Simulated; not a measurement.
# Calculated records

```xyz
3
Lattice="3.263 0.000 0.000 -1.632 2.826 0.000 0.000 0.000 29.927" Properties=species:S:1:pos:R:3 subject="VSe2 monolayer (1T): phonons and vibrational spectra" method="DFT PBEsol, scalar-relativistic, plane waves, PAW; PAW set soft_1" program="unnamed code" settings_of_one_run="cutoff 420 eV, 20×20×1 k-mesh, 4×4×1 q-mesh, Gaussian occupations, smearing width 0.15 eV, collinear spin, PAW set soft 1, starting moments 0.38 0 0 μB" cost="2 runs, 17 min in all on 8 threads of Arm Neoverse V2, shared host (the runs of this entry)" notes="The run is spin-polarised, with a total moment of 0.37 μB a cell (absolute 0.48). Values taken over the cell’s volume include its vacuum. The program’s warnings: eigensolver not converged and symmetry narrowed by fft grid. The ferromagnetic order comes from parallel starting moments and need not be the ground state. With no gap, or one that is small against the smearing, the frequencies hang on the k mesh and the smearing, most of all near Kohn anomalies. In a sheet or slab the interpolated bending branch near Γ is rough, since the rotational sum rule isn’t imposed. The PAW files were made for PBE and serve the other functionals too. A phonon run warned that its eigensolver left some bands unconverged in a pass. The starting cell was built on a prototype and not taken from a measurement. These are harmonic frequencies at zero temperature: anharmonic shifts, linewidths and thermal expansion are left out." space_group_within_0p01_a="P-3m1" area_per_atom="3.07 Å²" electronic_character="no gap on this mesh" highest_optical_mode_at_the_zone_centre_no_lo_to_term="368 cm⁻¹" lowest_optical_zone_centre_mode="145 cm⁻¹" lowest_mode_on_the_q_mesh_acoustic_modes_at_gamma_apart="16.8 cm⁻¹" highest_frequency_on_the_path_or_at_a_solved_wavevector="367 cm⁻¹" zero_point_energy_per_atom="31.6 meV" heat_capacity_at_300_k="23.4 J/(mol atoms K)" vibrational_entropy_at_300_k="34.6 J/(mol atoms K)" imaginary_modes_on_the_4x4x1_q_mesh="none" net_magnetic_moment_of_the_cell_as_run="0.378 μB"
V     0.000    0.000   10.000
Se    0.000    1.884   11.579
Se    1.632    0.942    8.421
```

[Logs are printed without paths, hosts, clocks, repeated set-up lines and the standing remarks that a program may print on its own settings, such as how far it seeks lower states.]

[Hosts, paths, dates, database ids (printed as entryN), source tags and the programs' standing remarks are cut or masked in the printed files.]
